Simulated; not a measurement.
# Calculated records

Structural relaxation of Σ7 (111) twist boundary in Si (84 atoms). The cell holds 84 atoms: 84 Si. Its edges and angles: a = 10.160 Å, b = 10.160 Å, c = 18.604 Å, α = 90.0°, β = 90.0°, γ = 120.0°. It derives from Si (diamond-structure). diamond-structure Si (a = 5.431 A); two grains turned against each other by 81.79 deg about [111]; 1 x 1 coincidence cells, 1 lattice periods a grain, two boundaries a cell, upper grain shifted by [0.256, 0.544] of the boundary cell and opened by 0.2 A, one atom of each pair nearer than 1.293 A removed; annealed from 300 K for 3 ps and minimised with a classical potential (cell length normal to the plane free); then relaxed. Regions: lower grain, 42 atoms (42 Si); upper grain, 42 atoms (42 Si). The structure's axis is c. The calculation used Kohn-Sham DFT, PBE, PAW (set soft_2), plane waves, with cutoff 420 eV, 2×2×1 k-mesh, Gaussian occupations, smearing width 0.025 eV, threads 4, repeats 1×1×1 in one of its runs. The energy change in the relaxation is -10.98 meV/atom, the r.m.s. displacement is 0.122 Å and the largest displacement is 0.424 Å. The free energy per atom is -635.6927 eV/atom, the density is 2.355 g/cm³ and the pressure is 1.354 GPa. The r.m.s. force component is 0.00573 eV/Å. The spacing of highest filled and lowest empty level is 0.1256 eV and the wall time of the 3 DFT runs is 3.5 min. It took 3 runs, 3.5 min in all on 4 threads of Intel Xeon Platinum 8259CL at 2.50GHz (Skylake/Cascade Lake), shared host (the runs of this entry). Relaxation lowers the energy by 11.0 meV/atom and moves atoms by 0.12 Å r.m.s.; the r.m.s. force component goes from 0.18 to 0.0057 eV/Å, the pressure goes from 1.0 to 1.4 GPa. By the final cutoffs 2 of 165 bonded pairs parted and 3 joined. First to last step the energy falls by 0.922 eV; the largest move, 0.42 Å, is that of Si73, with 1 other atom within 2 % of it. The program's warnings: structure snapped to symmetry. The host structure and its lattice constant were typed by rule, without a check against the phase diagram.

[Hosts, paths, dates, database ids (printed as entryN), source tags and the programs' standing remarks are cut or masked in the printed files.]
